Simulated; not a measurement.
# 2H-LaBr2 bilayer (2H stacking) in a perpendicular field

Wanted: the out-of-plane response of the 2H-LaBr2 bilayer (2H stacking). A positive field points along +c.

Calculated with an electronic-structure code; plane-wave DFT, LDA, built-in PAW.

Report form: the programs' logs are mostly left out.

**1. The structure**

The cell holds 6 atoms: 4 Br and 2 La. Its edges and angles: a = 4.191 Å, b = 4.191 Å, c = 53.993 Å, α = 90.0°, β = 90.0°, γ = 120.0°. Regions: layer 1: 2H-LaBr2, 3 atoms (2 Br and 1 La); layer 2: 2H-LaBr2, 3 atoms (2 Br and 1 La). Vacuum lies along c.

**2. Relaxing the slab**

The starting cell is a guess, so the in-plane lattice and the atoms are relaxed first, with the slab cut off from its images along the normal.

Input file input.yaml:

```yaml
crystal:
  lattice:
    - [4.191132, 0.0, 0.0]
    - [-2.095566, 3.6296267826, 0.0]
    - [0.0, 0.0, 53.9932130669]
  atoms:
    - { symbol: Br, position: [0.3333333333, 0.6666666667, 0.3935679837] }
    - { symbol: La, position: [0.0, 0.0, 0.4319673148], spin: 1.0 }
    - { symbol: Br, position: [0.3333333333, 0.6666666667, 0.470366646] }
    - { symbol: Br, position: [0.0, 0.0, 0.529633354] }
    - { symbol: La, position: [0.3333333333, 0.6666666667, 0.5680326852], spin: 1.0 }
    - { symbol: Br, position: [0.0, 0.0, 0.6064320163] }
  periodic: [true, true, false]
magnetization:
  spin_polarized: true
kpoints:
  mp_grid: { grid: [12, 12, 1] }
hamiltonian:
  xc: lda
scf:
  occupations: { method: fermi_dirac, width: 0.05 }
  convergence: { dr2_threshold: 1.0e-09 }
relax:
  f_tol: 0.004
  max_steps: 90
  cell: {}
output:
  write_potential: true
  write_density: true
  volumetric_format: npy
```

Run with:

```sh
dft run input.yaml --threads 4 --pin off --max-ram 12288MiB --backend cpu --events-out ev --progress --plain --runs-dir out
```

It took 3.3 min on 4 threads of Arm Neoverse V1, shared host; peak memory 1.7 GiB.

Relaxation path:

```tsv
step	energy less that of the first step (eV)	largest force component (eV/Å)	volume (Å³)
1	0.0000	1.1711	821.36
2	-0.6667	0.4002	799.83
3	-0.7924	0.2056	763.52
4	-0.8186	0.0140	756.70
5	-0.8187	0.0094	756.65
6	-0.8188	0.0022	756.15
7*	-0.8168	0.0021	756.15
```

Relaxation steps marked * repeat the geometry before them on a plane-wave basis chosen anew for their cell, so energy and pressure can jump there.

The run keeps the 12 symmetry operations that it works with, so distortions that break them were not tested.

```tsv
cell as run	before	after	change
a (Å)	4.191	4.021	-4.1 %
b (Å)	4.191	4.021	-4.1 %
```

The atoms that moved most (Å, along periodic axes as changes of fractional coordinates times the final cell, across vacuum about the mean position):

```tsv
atom	dx	dy	dz	length
Br1	0.000	0.000	0.503	0.503
Br6	0.000	0.000	-0.503	0.503
La5	0.000	0.000	-0.312	0.312
La2	0.000	0.000	0.312	0.312
Br4	0.000	0.000	-0.121	0.121
Br3	0.000	0.000	0.121	0.121
```

Final coordinates:

```xyz
6
Lattice="4.0213 0.0000 0.0000 -2.0107 3.4826 0.0000 0.0000 0.0000 53.9932" Properties=species:S:1:pos:R:3
Br    0.0000    2.3217   21.7526
La    0.0000    0.0000   23.6358
Br    0.0000    2.3217   25.5180
Br    0.0000    0.0000   28.4752
La    0.0000    2.3217   30.3575
Br    0.0000    0.0000   32.2406
```

This step gave:

- energy at zero smearing: -22938.1070 eV
- total moment: 1.906 μB
- site moments: 0.02024, 0.3312, 0.02064, 0.02064, 0.3312, 0.02024 μB

Site moment by atom:

```tsv
atom	site moment (μB)
Br1	0.020
La2	0.331
Br3	0.021
Br4	0.021
La5	0.331
Br6	0.020
```

The lattice constant a goes from 4.191 to 4.021 Å.

**3. Atoms held, field 0**

A sawtooth potential applies the field, turning back in the middle of the vacuum. With the dipole correction the typed value is the field outside the slab. The induced dipole is small, so the SCF threshold is tight.

The cell differs from the one that the last finished run ended in (c 53.993 → 28.488 Å).

Input file input.yaml:

```yaml
crystal:
  lattice:
    - [4.0213192726, 0.0, 0.0]
    - [-2.0106596363, 3.4825646468, 0.0]
    - [0.0, 0.0, 28.4879658178]
  atoms:
    - { symbol: Br, position: [0.3333333333, 0.6666666667, 0.3159228728], spin: 0.02 }
    - { symbol: La, position: [0.0, 0.0, 0.3820254508], spin: 0.33 }
    - { symbol: Br, position: [0.3333333333, 0.6666666667, 0.4480959176], spin: 0.02 }
    - { symbol: Br, position: [0.0, 0.0, 0.5519040824], spin: 0.02 }
    - { symbol: La, position: [0.3333333333, 0.6666666667, 0.6179745492], spin: 0.33 }
    - { symbol: Br, position: [0.0, 0.0, 0.6840771272], spin: 0.02 }
magnetization:
  spin_polarized: true
kpoints:
  mp_grid: { grid: [12, 12, 1] }
  band_path:
    path: [[0, 0, 0], [0.5, 0, 0], [0.33333333, 0.33333333, 0], [0, 0, 0]]
    npoints: 16
hamiltonian:
  xc: lda
scf:
  occupations: { method: fermi_dirac, width: 0.05 }
  convergence: { dr2_threshold: 1.0e-10 }
efield:
  axis: 3
  dipole_correction: true
  ramp_position: 0.97
  ramp_width: 0.06
  amplitude: 0
output:
  dos: { projected: true, e_range: [-6, 5] }
  bader: true
  write_potential: true
  write_density: true
  volumetric_format: npy
  elf: true
```

Run time: 48 s. Hardware: 4 threads; peak memory 1 GiB.

Numbers from this step:

```yaml
energy_at_zero_smearing: -22938.1069 eV
work_function_upper_face: 4.122 eV
dipole_along_the_normal: -3.09e-7 e·Å
```

Running mean over a fixed 2.5 Å (it still follows the layers) of the planar mean; the ramp of the sawtooth is left out. The electron's electrostatic potential energy less the Fermi level by z:

```tsv
z (Å)	electron's electrostatic potential energy less the Fermi level (eV)
4	4.12
5	4.12
6	4.10
7	3.65
8	-0.499
9	-4.20
10	-8.01
11	-7.38
12	-7.58
13	-3.33
14	-0.434
15	-1.93
16	-5.54
17	-8.05
18	-7.79
19	-6.56
20	-2.45
21	2.09
22	4.03
23	4.12
24	4.12
25	4.12
```

The density of states has structure finer than the step of the table below, so its rows give means over 0.2 eV, whole bins alone (the curve runs from -6 to 0.78 eV). Peaks (eV: height): total -5.39: 15.6, -4.76: 18.0, -4.46: 18.5, -4.40: 17.5, -4.15: 22.9, -4.07: 25.2, -3.93: 20.3; up -5.48: 11.1, -4.84: 9.65, -4.46: 12.9, -4.15: 14.0, -4.07: 11.2, -3.96: 12.2, -0.38: 15.5; down -4.98: 9.46, -4.76: 10.3, -4.40: 12.6, -4.07: 14.0, -3.99: 11.0, -3.93: 12.2, 0.26: 10.6.

Table of density of states by energy, zero at the Fermi level; means over each step; values in states/eV a cell:

```tsv
energy (eV)	total	up	down
-5.8	5.15	3.26	1.89
-5.6	6.39	3.22	3.17
-5.4	13.0	7.21	5.77
-5.2	7.22	2.68	4.54
-5.0	10.7	5.73	5.01
-4.8	13.1	6.94	6.20
-4.6	11.1	5.79	5.32
-4.4	12.7	6.11	6.64
-4.2	14.6	8.14	6.45
-4.0	17.9	8.02	9.90
-3.8	6.93	2.59	4.34
-3.6	0.517	0.124	0.393
-3.4	0	0	0
-3.2	0	0	0
-3.0	0	0	0
-2.8	0	0	0
-2.6	0	0	0
-2.4	0	0	0
-2.2	0	0	0
-2.0	0	0	0
-1.8	0	0	0
-1.6	0	0	0
-1.4	0	0	0
-1.2	0	0	0
-1.0	0	0	0
-0.8	0	0	0
-0.6	1.02	1.02	0
-0.4	6.01	6.01	0
-0.2	3.12	3.12	0
0.0	1.09	0.461	0.630
0.2	4.80	0	4.80
0.4	3.51	0	3.51
0.6	0.998	0.104	0.894
```

Projected DOS per atom over height of the atomic layer and energy from the Fermi level. Layers: Br La Br Br La Br from below.

Values in states/eV, 22 rows by 6 columns, each cell a mean:
```
0.02 0.60 0.02 0.02 0.60 0.02
0.08 2.06 0.08 0.08 2.06 0.08
0.04 0.69 0.03 0.03 0.69 0.04
0.10 2.11 0.11 0.11 2.11 0.10
0.02 0.37 0.02 0.02 0.37 0.02
0.00 0.00 0.00 0.00 0.00 0.00
0.00 0.00 0.00 0.00 0.00 0.00
0.00 0.00 0.00 0.00 0.00 0.00
0.00 0.00 0.00 0.00 0.00 0.00
0.00 0.00 0.00 0.00 0.00 0.00
0.00 0.00 0.00 0.00 0.00 0.00
0.00 0.00 0.00 0.00 0.00 0.00
0.00 0.00 0.00 0.00 0.00 0.00
0.00 0.00 0.00 0.00 0.00 0.00
0.62 0.09 0.82 0.82 0.09 0.62
3.60 0.69 4.19 4.19 0.69 3.60
2.91 0.69 2.71 2.71 0.69 2.91
2.94 0.89 2.29 2.29 0.89 2.94
2.86 0.89 1.70 1.70 0.89 2.86
2.10 0.84 1.63 1.63 0.84 2.10
1.38 0.88 2.12 2.12 0.88 1.38
0.36 0.42 1.27 1.27 0.42 0.36
```
Columns: height of the atomic layer (Å) from 9 to 19.5 (not evenly spaced); rows upwards: energy from the Fermi level (eV) from -5.96 to 0.7.

Projected DOS per atom, spin up over height of the atomic layer and energy from the Fermi level. Layers: Br La Br Br La Br from below.

Values in states/eV, 22 rows by 6 columns, each cell a mean:
```
0.00 0.05 0.00 0.00 0.05 0.00
0.00 0.00 0.00 0.00 0.00 0.00
0.02 0.38 0.02 0.02 0.38 0.02
0.10 2.11 0.11 0.11 2.11 0.10
0.02 0.37 0.02 0.02 0.37 0.02
0.00 0.00 0.00 0.00 0.00 0.00
0.00 0.00 0.00 0.00 0.00 0.00
0.00 0.00 0.00 0.00 0.00 0.00
0.00 0.00 0.00 0.00 0.00 0.00
0.00 0.00 0.00 0.00 0.00 0.00
0.00 0.00 0.00 0.00 0.00 0.00
0.00 0.00 0.00 0.00 0.00 0.00
0.00 0.00 0.00 0.00 0.00 0.00
0.00 0.00 0.00 0.00 0.00 0.00
0.22 0.03 0.27 0.27 0.03 0.22
1.67 0.32 2.04 2.04 0.32 1.67
1.54 0.35 1.38 1.38 0.35 1.54
1.37 0.43 1.15 1.15 0.43 1.37
1.54 0.49 0.92 0.92 0.49 1.54
0.90 0.36 0.66 0.66 0.36 0.90
0.89 0.51 1.09 1.09 0.51 0.89
0.22 0.27 0.80 0.80 0.27 0.22
```
Columns: height of the atomic layer (Å) from 9 to 19.5 (not evenly spaced); rows upwards: energy from the Fermi level (eV) from -5.96 to 0.7.

Projected DOS per atom, spin down over height of the atomic layer and energy from the Fermi level. Layers: Br La Br Br La Br from below.

Ten even steps from '_' (0.00 states/eV) to '@' (2.16 states/eV), each cell a mean:
```
__::____::__
__@@____@@__
__..____..__
____________
____________
____________
____________
____________
____________
____________
____________
____________
____________
____________
..__::::__..
%%..@@@@..%%
**..****..**
##::++++::##
**..----..**
++::====::++
::..====..::
____::::____
```
Columns: height of the atomic layer (Å) from 9 to 19.5 (not evenly spaced); rows upwards: energy from the Fermi level (eV) from -5.96 to 0.7.

Deep bands are left out, so band numbers here count from the lowest band kept and differ from the log's. The electronic bands at the labelled points (eV, zero at the Fermi level; # counts the bands kept):

```tsv
point	up #13	up #14	up #15	up #16	down #13	down #14	down #15	down #16
Γ	-0.19	-0.02	0.60	0.75	0.47	0.60	0.81	0.95
halfway	-0.47	-0.34	0.92	0.95	0.18	0.31	1.09	1.11
M	-0.52	-0.34	0.93	0.95	0.07	0.26	1.10	1.12
halfway	-0.32	-0.21	0.94	0.96	0.30	0.42	1.15	1.17
K	0.01	0.02	0.81	0.81	0.68	0.69	1.04	1.04
halfway	-0.46	-0.38	0.93	0.94	0.19	0.27	1.11	1.11
Γ	-0.19	-0.02	0.60	0.75	0.47	0.60	0.81	0.95
```

Spin density in the ca plane at fractional y = 0.667, with atoms of Br and La within 0.2 Å of it.

Ten even steps from '0' (-0.001 e/Å³) to '9' (0.072 e/Å³), each cell a mean:
```
00000000000000000000001377410000000000001245
00000000000000000000001489410000000000001244
00000000000000000000001477410000000000001245
00000000000000000000001355310000000000001245
00000000000000000000000122100000000000001246
00000000000000000000000011000000000000112345
00000000000000000000000000000000000000135679
00000000000000000000000000000000000000136779
00000000000000000000000001000000000000123345
00000000000000000000000122100000000000011246
00000000000000000000001244310000000000001246
```
Columns run along c (16.0 Å, from fractional 0.07 to 0.63 of the cell), rows up along a (4.0 Å). Atoms in or near the plane, at fractional coordinates: Br at (0.32, 0.33), Br at (0.45, 0.33), La at (0.62, 0.33).

ELF in the ca plane at fractional y = 0.667, with atoms of Br and La within 0.2 Å of it. It is the smooth field of the valence electrons, not physical close to the nuclei.

Ten even steps from '0' (0.00) to '9' (0.89), each cell a mean:
```
00000000000000000123211255311232100478874111
00000000000000000000001377410000001578886311
00000000000000000122211256311222000478874211
00000000000000013577752122124776410257752134
00000000000000146899985211258999840023312588
00000000000001358996798411489769972001115887
00000000000001369960169611597105983000027941
00000000000001369960069611697105983000027930
00000000000001368995698511489658972000015886
00000000000000247899996200268999840013212689
00000000000000024678752122125787510146641134
```
Columns run along c (16.0 Å, from fractional 0.07 to 0.63 of the cell), rows up along a (4.0 Å). Atoms in or near the plane, at fractional coordinates: Br at (0.32, 0.33), Br at (0.45, 0.33), La at (0.62, 0.33).

Electrostatic potential energy in the ca plane at fractional y = 0.667, with atoms of Br and La within 0.2 Å of it. With pseudopotentials it is smooth inside the atoms' cores, unlike the true potential.

Ten even steps from '0' (-62 eV) to '9' (6 eV), each cell a mean:
```
99999999999999999999999888889999999999999999
99999999999999999999998877889999999999999999
99999999999999999999999888889999999999999999
99999999999999999999999888899999999999999888
99999999999999999987789999998778999999998755
99999999999999999841158999985114899999997422
99999999999999999710017999972000699999986335
99999999999999999600017999972000699999986336
99999999999999999830148999985103899999987422
99999999999999999986789999998768999999998754
99999999999999999999999888899999999999999888
```
Columns run along c (16.0 Å, from fractional 0.07 to 0.63 of the cell; values clipped at the 3rd and 97th percentile), rows up along a (4.0 Å). Atoms in or near the plane, at fractional coordinates: Br at (0.32, 0.33), Br at (0.45, 0.33), La at (0.62, 0.33).

The work function of the upper face is 4.12 eV.

**4. Atoms held, field 0.05 V/Å**

input.yaml: that of step 3 with these lines changed.

```diff
@@ -29,6 +29,4 @@
   ramp_width: 0.06
-  amplitude: 0
+  amplitude: 0.05
 output:
-  dos: { projected: true, e_range: [-6, 5] }
-  bader: true
   write_potential: true
@@ -36,2 +34 @@
   volumetric_format: npy
-  elf: true
```

The job ended after 37 s (4 threads; peak memory 1 GiB; 2.4 min of CPU time).

The dipole is 0.0455 e·Å.

**5. Single point, field -0.05 V/Å**

input.yaml: that of step 4 with these lines changed.

```diff
@@ -29,3 +29,3 @@
   ramp_width: 0.06
-  amplitude: 0.05
+  amplitude: -0.05
 output:
```

Run time: 36 s. Hardware: 4 threads; peak memory 1 GiB.

The dipole is -0.0455 e·Å.

**6. Single point, field 0.1 V/Å**

input.yaml: that of step 5 with these lines changed.

```diff
@@ -27,5 +27,5 @@
   dipole_correction: true
-  ramp_position: 0.97
-  ramp_width: 0.06
-  amplitude: -0.05
+  ramp_position: 0.9614
+  ramp_width: 0.0772
+  amplitude: 0.1
 output:
```

The job ended after 37 s (4 threads; peak memory 1 GiB).

The dipole is 0.0909 e·Å.

**7. Atoms held, field 0.2 V/Å**

input.yaml: that of step 6 with these lines changed.

```diff
@@ -29,3 +29,3 @@
   ramp_width: 0.0772
-  amplitude: 0.1
+  amplitude: 0.2
 output:
```

Run time: 37 s. Hardware: 4 threads; peak memory 1 GiB.

The dipole is 0.182 e·Å.

**8. Single point, field 0.3 V/Å**

input.yaml: that of step 7 with these lines changed.

```diff
@@ -27,6 +27,8 @@
   dipole_correction: true
-  ramp_position: 0.9614
-  ramp_width: 0.0772
-  amplitude: 0.2
+  ramp_position: 0.9589
+  ramp_width: 0.0823
+  amplitude: 0.3
 output:
+  dos: { projected: true, e_range: [-6, 5] }
+  bader: true
   write_potential: true
@@ -34 +36,2 @@
   volumetric_format: npy
+  elf: true
```

Wall time 45 s (4 threads); peak memory 1 GiB.

The dipole is 0.273 e·Å.

**9. Response, atoms held**

This step: plane-wave DFT, LDA, built-in PAW; response to a field along the normal, atoms held.

The dipoles give the slope, and the difference of two potentials shows where the field is screened.

Numbers from this step:

```
equivalent conductor thickness p/(ε₀AE) : 11.75 Å
distance between the outer atoms        : 10.49 Å
```

Dipole of the cell against applied field:

```tsv
applied field (V/Å)	dipole of the cell (e·Å)
-0.050	-0.0455
0.000	-3.1e-7
0.050	0.0455
0.100	0.0909
0.200	0.182
0.300	0.273
```

Total moment against applied field:

```tsv
applied field (V/Å)	total moment (μB)
-0.050	1.91
0.000	1.91
0.050	1.91
0.100	1.90
0.200	1.90
0.300	1.89
```

Local field over the applied field, running mean. From the potentials at -0.05 and 0.05 V/Å; running mean over 2.5 Å. The local field over applied field by z:

```tsv
z (Å)	local field over applied field
4.5	0.999
5.0	0.998
5.5	0.993
6.0	0.978
6.5	0.937
7.0	0.846
7.5	0.706
8.0	0.543
8.5	0.383
9.0	0.254
9.5	0.172
10.0	0.124
10.5	0.0915
11.0	0.0668
11.5	0.0379
12.0	0.0126
12.5	0.00995
13.0	0.0200
13.5	0.0309
14.0	0.0366
14.5	0.0366
15.0	0.0307
15.5	0.0198
16.0	0.00978
16.5	0.0131
17.0	0.0386
17.5	0.0674
18.0	0.0921
18.5	0.125
19.0	0.173
19.5	0.257
20.0	0.387
20.5	0.547
21.0	0.709
21.5	0.849
22.0	0.938
22.5	0.978
23.0	0.993
23.5	0.998
24.0	0.999
```

[end of part 1 of 2]

[Logs are printed without paths, hosts, clocks, repeated set-up lines and the standing remarks that a program may print on its own settings, such as how far it seeks lower states.]

[Hosts, paths, dates, database ids (printed as entryN), source tags and the programs' standing remarks are cut or masked in the printed files.]

[Maps of the electrostatic potential energy from the program leave out the sawtooth potential of an applied field or a dipole correction, so their vacuum need not be flat; planar profiles and work functions include it.]
